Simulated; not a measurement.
## What other settings do to the phonons of Li2Te2Pt (built on the sites of a database entry of Rb2Te2Pt)

Wanted: the effect of changed and faulty phonon settings on Li2Te2Pt (built on the sites of a database entry of Rb2Te2Pt).

Calculated with an electronic-structure code; DFT PBEsol, scalar-relativistic, plane waves, PAW.

The structure was built from a prototype and need not be the compound's stable phase.

## Step 1: Set-up

Symmetry: Immm, No. 71, orthorhombic system. Conventional cell: a = 3.803 Å, b = 7.316 Å, c = 8.379 Å, α = 90.00°, β = 90.00°, γ = 90.00°. Nearest to Li lie 6 Te at 2.87 to 3.30 Å and 2 Pt at 2.93 Å. Nearest to Te lie 2 Pt at 2.63 Å and 6 Li at 2.87 to 3.30 Å. Pt has 4 Te at 2.63 Å and 4 Li at 2.93 Å nearest. Farther neighbours and most contacts between anions are not listed.

## Step 2: Linear response at the zone centre

The cell comes from relaxations at this level that are not shown. The zone centre is the only wavevector solved here; it holds the modes that light can see, as far as symmetry allows. No field response is asked, since the mesh shows no gap.

input.yaml reads:

```yaml
crystal:
  lattice:
    - [-1.9016524247, 3.6578058321, 4.189318083]
    - [1.9016524247, -3.6578058321, 4.189318083]
    - [1.9016524247, 3.6578058321, -4.189318083]
  atoms:
    - { symbol: Li, position: [0.7347347715, 0.2347347715, 0.5] }
    - { symbol: Li, position: [0.2652652285, 0.7652652285, 0.5] }
    - { symbol: Te, position: [0.2479880892, 0.5, 0.7479880892] }
    - { symbol: Te, position: [0.7520119108, 0.5, 0.2520119108] }
    - { symbol: Pt, position: [0.0, 0.0, 0.0] }
kpoints:
  mp_grid: { grid: [12, 12, 12] }
hamiltonian:
  xc: pbesol
scf:
  occupations: { method: methfessel_paxton, width: 0.2 }
output:
  eigenvalues: true
phonons:
  method: dfpt
```

On the command line:

```console
$ dft run input.yaml --threads 8 --pin off --max-ram 14336MiB --backend cpu --events-out ev --progress --plain --runs-dir out
```

Numbers of over 12 decimals in the logs are rounded to 6 here.

What it wrote:

```text
zone centre: on kpoints.mp_grid the ground state, and the responses unless they are solved on pairs of k-points, stand on 476 of the mesh's 1728 k-points, reduced under 2 symmetry operations, with k and −k counted as one. Each operation leaves every solved displacement unchanged or reverses it
Engine: dft, aarch64-unknown-linux-gnu
Pseudopotentials: kind: paw
Pseudopotential: Li, paw, valence charge 3, recommended cutoff 420 eV (normal), Li.paw
Pseudopotential: Te, paw, valence charge 16, recommended cutoff 420 eV (normal), Te.paw
Pseudopotential: Pt, paw, valence charge 18, recommended cutoff 420 eV (normal), Pt.paw
Functional definition: PBEsol
  exchange = pbesol_x
  correlation = pbesol_c
Crystal: 5 atoms, lattice volume = 116.561 Å³
Basis set: ecut = 420 eV, 2289 PW (Γ), exchange–correlation on 80×80×80 points (8 copies of the dense FFT grid, shifted against one another)
Bands: 34, of which v1, the nominal top of the filled ones, is band 28 counted from 1 (27 counted from 0)
Symmetry: 8 space group operations
k-points: 476 of 1728 (irreducible under 2 space group operations, time reversal used)
Non-local potential: Li, projectors of the file, l = 0: 3, l = 1: 2, l = 2: 1
Non-local potential: Te, projectors of the file, l = 0: 2, l = 1: 2, l = 2: 2, l = 3: 2
Non-local potential: Pt, projectors of the file, l = 0: 3, l = 1: 2, l = 2: 2, l = 3: 1
PAW form: soft (Blöchl's): semilocal exchange-correlation on the pseudo side does not see the compensation charge
PAW frozen core: Te, regenerated for the run's functional, and the local potential with it (the file was generated under x = pbe(κ = 0.804, μ = 0.219515), c = pbe(β = 0.066725))
PAW frozen core: Pt, regenerated for the run's functional, and the local potential with it (the file was generated under x = pbe(κ = 0.804, μ = 0.219515), c = pbe(β = 0.066725))
PAW one-centre angular grid: Li, 110 points (default); XC on 64 Gauss nodes
PAW one-centre angular grid: Te, 590 points (default); XC on 64 Gauss nodes
PAW one-centre angular grid: Pt, 590 points (default); XC on 64 Gauss nodes
Initial density: superposition of atomic densities (neutral atoms: chi_scale 0, normalization atom), corrected by the library's trained network
Initial wavefunctions: pseudopotential atomic-orbital guess
Functional: x = pbesol(κ = 0.804, μ = 0.123457), c = pbesol(β = 0.046)
SCF iter   1: F=—  HF=-26595.837943 eV  |F-HF|=—  |Δ(HF+E_count)|=         —  Δρ=3.21e-3  dr2=9.41e-3  ethr=1.77e-3  ⟨swp⟩=6.5  Hψ=68516  notcnv=0
preconditioner: auto → Kerker (q_TF=auto, 2.415 Å⁻¹)  [metal: Δε(μ)=0.008 eV  Ē_g=7.959 eV  σ=0.200 eV  W_gap=0.04  n_scr=32 (ndim 8)  ℏωp=16.8 eV  f_vac=0.001  D(μ)=0.49/eV (n_scr^D=0)]
SCF iter   2: F=—  HF=-26595.835835 eV  |F-HF|=—  |Δ(HF+E_count)|=   2.11e-3  S|Δr|=    0.00e0  Δρ=1.69e-3  dr2=4.59e-3  ethr=1.68e-5  ⟨swp⟩=2.1  Hψ=26002  notcnv=0
SCF iter   3: F=—  HF=-26595.834760 eV  |F-HF|=—  |Δ(HF+E_count)|=   1.08e-3  S|Δr|=    0.00e0  Δρ=4.49e-4  dr2=8.17e-4  ethr=8.20e-6  ⟨swp⟩=2.1  Hψ=26529  notcnv=0
SCF iter   4: F=—  HF=-26595.834598 eV  |F-HF|=—  |Δ(HF+E_count)|=   1.61e-4  S|Δr|=    0.00e0  Δρ=1.89e-4  dr2=1.09e-4  ethr=1.46e-6  ⟨swp⟩=2.0  Hψ=20006  notcnv=0
SCF iter   5: F=—  HF=-26595.834587 eV  |F-HF|=—  |Δ(HF+E_count)|=   1.11e-5  S|Δr|=    0.00e0  Δρ=8.57e-5  dr2=1.36e-5  ethr=1.95e-7  ⟨swp⟩=2.0  Hψ=19444  notcnv=0
SCF iter   6: F=—  HF=-26595.834585 eV  |F-HF|=—  |Δ(HF+E_count)|=   2.49e-6  S|Δr|=    0.00e0  Δρ=4.36e-5  dr2=3.31e-6  ethr=2.43e-8  ⟨swp⟩=2.0  Hψ=27984  notcnv=0
SCF iter   7: F=—  HF=-26595.834585 eV  |F-HF|=—  |Δ(HF+E_count)|=   2.12e-7  S|Δr|=    0.00e0  Δρ=1.15e-5  dr2=2.29e-7  ethr=5.91e-9  ⟨swp⟩=2.0  Hψ=20253  notcnv=0
SCF iter   8: F=—  HF=-26595.834585 eV  |F-HF|=—  |Δ(HF+E_count)|=   5.19e-8  S|Δr|=    0.00e0  Δρ=4.22e-6  dr2=2.95e-8  ethr=4.09e-10  ⟨swp⟩=3.0  Hψ=30565  notcnv=0
SCF iter   9: F=—  HF=-26595.834585 eV  |F-HF|=—  |Δ(HF+E_count)|=   3.46e-9  S|Δr|=    0.00e0  Δρ=1.15e-6  dr2=2.28e-9  ethr=5.28e-11  ⟨swp⟩=2.1  Hψ=25766  notcnv=0
SCF iter  10: F=—  HF=-26595.834585 eV  |F-HF|=—  |Δ(HF+E_count)|=  5.89e-10  S|Δr|=    0.00e0  Δρ=2.90e-7  dr2=1.75e-10  ethr=4.07e-12  ⟨swp⟩=2.0  Hψ=20616  notcnv=0
SCF iter  11: F=—  HF=-26595.834585 eV  |F-HF|=—  |Δ(HF+E_count)|=  4.37e-11  S|Δr|=    0.00e0  Δρ=1.00e-7  dr2=2.30e-11  ethr=1.00e-12  ⟨swp⟩=1.0  Hψ=15569  notcnv=0
SCF iter  12: F=-26595.834585 eV  HF=-26595.834585 eV  |F-HF|=7.28e-12  |Δ(HF+E_count)|=  7.28e-12  S|Δr|=    0.00e0  Δρ=2.66e-8  dr2=1.19e-12  ethr=1.00e-12  ⟨swp⟩=11.0  Hψ=80922  notcnv=0
SCF 1 converged in 12 iterations: F = -26595.834585 eV  dr2 = 1.19e-12
  greatest PAW one-centre occupation: 1.000 electrons in one spin orbital (limit 2), on the Pt atom at site 4 (counted from 0), in its partial waves of l = 0
DFPT response loops at Γ: preconditioner auto → Kerker (q_TF=auto, 2.415 Å⁻¹) (partly filled bands, converged f_vac=0.001); β = 1.00, the filter's whole step (`scf.mixing.beta` (0.50) is not read by the response loops under this deck's `scf.mixing.preconditioner`; to damp them name `kerker` or `kerker_dos`, under which they read `scf.mixing.beta`, and type it under 1.00, their step now; both keys bind the ground state too); Broyden in place of MSR1
SCF converged after 12 iterations
Stability not checked: this state was not tested for a lower state beside it, because cold or Methfessel-Paxton smearing, or corrected tetrahedra, fill the levels in a way that the test cannot read (fill_not_monotonic; see scf.lower_state_search)
Free energy (F): -26595.834585 eV
Harris-Foulkes:  -26595.834585 eV  (|F-HF|=7.28e-12)
Internal energy: -26595.837364 eV  (E = F + TS)
E sigma→0 (E₀):  -26595.835280 eV
Entropy (-TS):   0.002779 eV (0.556 meV/atom)
Fermi energy:    8.313188 eV
--- Per-component energies (eV) ---
  E_band       = -1062.142523
  E_kinetic    = 1046.902042
  E_local      = -6277.347086  (includes V_loc(G=0)·N_el)
  E_nonlocal   = -477.951675
  E_hartree    = 3132.116467
  E_xc         = -529.289720
  E_vxc        = -539.609866  (∫ρ·V_xc dr)
  E_paw        = -18526.933995  (= ΣΔE_a)
  E_vpaw       = -1078.368721  (= ΣTr[D̂ρ^β])
  E_aug_tail   = -0.000150  (compensation charges beyond the density's cutoff)
  E_ewald      = -4964.369859
  E_core_change = 1.036612  (= ΣΔE_core)
  E_smearing   = 0.002779  (= −TS)
  E_closure    = -0.000000  (closes the sum)
  Σ components = -26595.834585   (vs F -26595.834585, Δ=0.00e0)
--- Band table (eV; the first three rows and the last of 476) ---
  k-point 0: bands = [... 24 lower, 6.1952, 7.4996, 7.6706, 7.7967, 9.3921, 10.8083, 10.8687, 12.5833, ... 2 higher]
  k-point 1: bands = [... 24 lower, 6.5148, 7.2736, 7.4566, 7.7756, 9.4952, 10.2360, 11.2741, 12.6815, ... 2 higher]
  k-point 2: bands = [... 24 lower, 6.7066, 6.9505, 7.3697, 7.5837, 9.3199, 9.7668, 11.8718, 12.1366, ... 2 higher]
  k-point 475: bands = [... 24 lower, 5.9359, 7.2608, 8.1946, 8.6026, 11.1431, 11.2464, 11.6550, 12.1563, ... 2 higher]
--- Phonons (Γ-DFPT): 9 representative perturbations + reference, on 476 of 1728 k-points (Σ response iterations 33) ---
  k mesh reduced under 2 symmetry operations, with k and −k counted as one. Each operation leaves every solved displacement unchanged or reverses it
  ASR residual: 2.105e-5 → 0.000e0 eV/Å²; symmetrization residual: 4.730e-6 eV/Å²
  ASR residual per site (eV/Å²): 2.11e-5 2.11e-5 7.63e-6 7.63e-6 8.19e-6
  Γ frequencies (cm⁻¹): -47.40 -33.22 0.00 0.00 0.00 51.72 77.31 123.65 126.60 148.57 157.34 177.49 185.53 260.69 266.16
  non-analytic LO–TO correction: not included (Born effective charges unavailable; polar crystals: no LO–TO splitting at Γ)
```

Elapsed: 4.2 min, on 8 threads of Arm Neoverse V2, shared host; peak memory 5.7 GiB; 31 min of CPU time.

Reading the cycles: dr2 is the Hartree energy of the density residual (eV), the measure of convergence; HF is the Harris–Foulkes estimate of the energy, which meets the free energy F at convergence.

This step gave:

```
volume per atom                                         : 23.31 Å³
gap on the k-mesh                                       : 0 eV
sum-rule residual before enforcement                    : 2.11e-5 eV/Å²
point group                                             : mmm
highest optical mode at the zone centre (no LO-TO term) : 266.2 cm⁻¹
lowest optical zone-centre mode                         : -47.4 cm⁻¹
```

Patterns of degenerate modes are one choice out of their space. Modes at Γ, with each element's share of the kinetic energy (negative means imaginary):

| mode | frequency (cm⁻¹) | symmetry | Li % | Te % | Pt % |
| --- | --- | --- | --- | --- | --- |
| 1 | -47.4 | B3u | 95 | 5 | 0 |
| 2 | -33.2 | B3g | 19 | 81 | 0 |
| 3 | 0.0 | acoustic | 3 | 55 | 42 |
| 4 | 0.0 | acoustic | 3 | 55 | 42 |
| 5 | 0.0 | acoustic | 3 | 55 | 42 |
| 6 | 51.7 | B2g | 100 | 0 | 0 |
| 7 | 77.3 | B1u | 2 | 40 | 58 |
| 8 | 123.7 | B2u | 94 | 0 | 6 |
| 9 | 126.6 | B1g | 0 | 100 | 0 |
| 10 | 148.6 | Ag | 3 | 97 | 0 |
| 11 | 157.3 | B3g | 81 | 19 | 0 |
| 12 | 177.5 | B2u | 3 | 45 | 52 |
| 13 | 185.5 | B3u | 2 | 40 | 58 |
| 14 | 260.7 | B1u | 95 | 5 | 0 |
| 15 | 266.2 | Ag | 97 | 3 | 0 |

Displacements in mode 1 (-47.4 cm⁻¹), the largest set to 1:
```
Li1  1.00  0.00  0.00
Li2  1.00  0.00  0.00
Te3 -0.06  0.00  0.00
Te4 -0.06  0.00  0.00
Pt5  0.00  0.00  0.00
```

Displacements in mode 2 (-33.2 cm⁻¹), the largest set to 1:
```
Li1  0.00 -1.00  0.00
Li2  0.00  1.00  0.00
Te3  0.00  0.00 -0.49
Te4  0.00  0.00  0.49
Pt5  0.00  0.00  0.00
```

Before it was imposed, the acoustic sum rule was missed by 2.1e-5 eV/Å². Small misses are needed for a sound result but don't prove that mesh and cutoff are converged. The lowest optical mode is imaginary, 47.4i cm⁻¹, so the energy falls along it.

## Step 3: Test: field response on

The change under test: field response on. The response to a static field needs a gap. Against the base run the input also has a cap on SCF iterations.

Edit input.yaml of step 2 so:

```diff
@@ -17,2 +17,3 @@
   occupations: { method: methfessel_paxton, width: 0.2 }
+  max_iter: 90
 output:
@@ -21 +22,3 @@
   method: dfpt
+  dielectric: true
+  rigid_motions: translations
```

What it wrote:

```text
[... 8 set-up lines as in the run before ...]
Crystal: 5 atoms, lattice volume = 116.561 Å³
Basis set: ecut = 420 eV, 2289 PW (Γ), exchange–correlation on 80×80×80 points (8 copies of the dense FFT grid, shifted against one another)
Bands: 34, of which v1, the nominal top of the filled ones, is band 28 counted from 1 (27 counted from 0)
[... 1 set-up line as in the run before ...]
k-points: 868 of 1728 (irreducible under 1 space group operation, time reversal used)
[... 12 set-up lines as in the run before ...]
SCF iter   1: F=—  HF=-26595.837946 eV  |F-HF|=—  |Δ(HF+E_count)|=         —  Δρ=3.21e-3  dr2=9.41e-3  ethr=1.77e-3  ⟨swp⟩=6.5  Hψ=125078  notcnv=0
preconditioner: auto → Kerker (q_TF=auto, 2.415 Å⁻¹)  [metal: Δε(μ)=0.008 eV  Ē_g=7.959 eV  σ=0.200 eV  W_gap=0.04  n_scr=32 (ndim 8)  ℏωp=16.8 eV  f_vac=0.001  D(μ)=0.49/eV (n_scr^D=0)]
SCF iter   2: F=—  HF=-26595.835835 eV  |F-HF|=—  |Δ(HF+E_count)|=   2.11e-3  S|Δr|=    0.00e0  Δρ=1.69e-3  dr2=4.59e-3  ethr=1.68e-5  ⟨swp⟩=2.1  Hψ=47260  notcnv=0
SCF iter   3: F=—  HF=-26595.834761 eV  |F-HF|=—  |Δ(HF+E_count)|=   1.07e-3  S|Δr|=    0.00e0  Δρ=4.49e-4  dr2=8.17e-4  ethr=8.20e-6  ⟨swp⟩=2.1  Hψ=48434  notcnv=0
SCF iter   4: F=—  HF=-26595.834599 eV  |F-HF|=—  |Δ(HF+E_count)|=   1.61e-4  S|Δr|=    0.00e0  Δρ=1.89e-4  dr2=1.09e-4  ethr=1.46e-6  ⟨swp⟩=2.0  Hψ=36472  notcnv=0
SCF iter   5: F=—  HF=-26595.834588 eV  |F-HF|=—  |Δ(HF+E_count)|=   1.13e-5  S|Δr|=    0.00e0  Δρ=8.58e-5  dr2=1.37e-5  ethr=1.95e-7  ⟨swp⟩=2.0  Hψ=35498  notcnv=0
SCF iter   6: F=—  HF=-26595.834585 eV  |F-HF|=—  |Δ(HF+E_count)|=   3.46e-6  S|Δr|=    0.00e0  Δρ=4.36e-5  dr2=3.31e-6  ethr=2.44e-8  ⟨swp⟩=2.0  Hψ=51064  notcnv=0
SCF iter   7: F=—  HF=-26595.834585 eV  |F-HF|=—  |Δ(HF+E_count)|=   4.55e-7  S|Δr|=    0.00e0  Δρ=1.15e-5  dr2=2.29e-7  ethr=5.91e-9  ⟨swp⟩=2.0  Hψ=36955  notcnv=0
SCF iter   8: F=—  HF=-26595.834585 eV  |F-HF|=—  |Δ(HF+E_count)|=   5.19e-8  S|Δr|=    0.00e0  Δρ=4.23e-6  dr2=2.96e-8  ethr=4.09e-10  ⟨swp⟩=3.0  Hψ=55784  notcnv=0
SCF iter   9: F=—  HF=-26595.834585 eV  |F-HF|=—  |Δ(HF+E_count)|=   3.46e-9  S|Δr|=    0.00e0  Δρ=1.15e-6  dr2=2.28e-9  ethr=5.29e-11  ⟨swp⟩=2.0  Hψ=47050  notcnv=0
SCF iter  10: F=—  HF=-26595.834585 eV  |F-HF|=—  |Δ(HF+E_count)|=  5.97e-10  S|Δr|=    0.00e0  Δρ=2.90e-7  dr2=1.76e-10  ethr=4.07e-12  ⟨swp⟩=2.0  Hψ=37603  notcnv=0
SCF iter  11: F=-26595.834585 eV  HF=-26595.834585 eV  |F-HF|=3.64e-12  |Δ(HF+E_count)|=  3.64e-11  S|Δr|=    0.00e0  Δρ=9.99e-8  dr2=2.24e-11  ethr=1.00e-12  ⟨swp⟩=11.0  Hψ=152707  notcnv=0
SCF 1 converged in 11 iterations: F = -26595.834585 eV  dr2 = 2.24e-11
[...]
Step failed. What follows is not a result of the run: it is the report of the last solve that finished, which converged after 11 SCF iterations.
Free energy (F): -26595.834585 eV
Harris-Foulkes:  -26595.834585 eV  (|F-HF|=3.64e-12)
Internal energy: -26595.837364 eV  (E = F + TS)
E sigma→0 (E₀):  -26595.835280 eV
Entropy (-TS):   0.002779 eV (0.556 meV/atom)
Fermi energy:    8.313188 eV
--- Per-component energies (eV) ---
  E_band       = -1062.142477
  E_kinetic    = 1046.902043
  E_local      = -6277.347049  (includes V_loc(G=0)·N_el)
  E_nonlocal   = -477.951677
  E_hartree    = 3132.116427
  E_xc         = -529.289719
  E_vxc        = -539.609864  (∫ρ·V_xc dr)
  E_paw        = -18526.933992  (= ΣΔE_a)
  E_vpaw       = -1078.368718  (= ΣTr[D̂ρ^β])
  E_aug_tail   = -0.000150  (compensation charges beyond the density's cutoff)
  E_ewald      = -4964.369859
  E_core_change = 1.036612  (= ΣΔE_core)
  E_smearing   = 0.002779  (= −TS)
  E_closure    = 0.000000  (closes the sum)
  Σ components = -26595.834585   (vs F -26595.834585, Δ=0.00e0)
--- Band table (eV; the first three rows and the last of 868) ---
  k-point 0: bands = [... 24 lower, 6.1952, 7.4996, 7.6706, 7.7967, 9.3921, 10.8083, 10.8687, 12.5833, ... 2 higher]
  k-point 1: bands = [... 24 lower, 6.5148, 7.2736, 7.4566, 7.7756, 9.4952, 10.2360, 11.2741, 12.6815, ... 2 higher]
  k-point 2: bands = [... 24 lower, 6.7066, 6.9505, 7.3697, 7.5837, 9.3199, 9.7668, 11.8718, 12.1366, ... 2 higher]
  k-point 867: bands = [... 24 lower, 5.9359, 7.2608, 8.1946, 8.6026, 11.1431, 11.2464, 11.6550, 12.1563, ... 2 higher]
End of that report.
Error: Γ-DFPT ε∞ and Z* are undefined for a ground state with partly filled bands, as here, since free carriers in a crystal screen a static homogeneous field. In a gapped crystal the cause is smearing tails, as with the default Fermi–Dirac width of 0.1 eV at gaps under some 2 eV. If the crystal has a gap, set `scf.occupations.method: fixed`, or, in a phonon run without `phonons.dynamical_quadrupoles`, leave `phonons [...]
```

The job ended after 26 s (8 threads; peak memory 2.3 GiB).

The run ended with an error after its SCF cycle had converged; no result of it is taken.

The fault put into the input: a field response asked of a metal.

## Step 4: Results

- highest optical mode at the zone centre (no LO-TO term), base: 266 cm⁻¹
- lowest optical zone-centre mode, base: -47.4 cm⁻¹

**Reading.** With field response on the run ended with an error: a field response asked of a metal. The base run itself has imaginary modes: it ran to its end, but the structure is not a minimum. With no gap, or one that is small against the smearing, the frequencies hang on the k mesh and the smearing, most of all near Kohn anomalies. Spin-orbit coupling is left out, which can matter for the heavy elements here. The starting cell was built on a prototype and not taken from a measurement, so the phase need not exist. These are harmonic frequencies at zero temperature: anharmonic shifts, linewidths and thermal expansion are left out.

[Logs are printed without paths, hosts, clocks, repeated set-up lines and the standing remarks that a program may print on its own settings, such as how far it seeks lower states.]

[Hosts, paths, dates, database ids (printed as entryN), source tags and the programs' standing remarks are cut or masked in the printed files.]
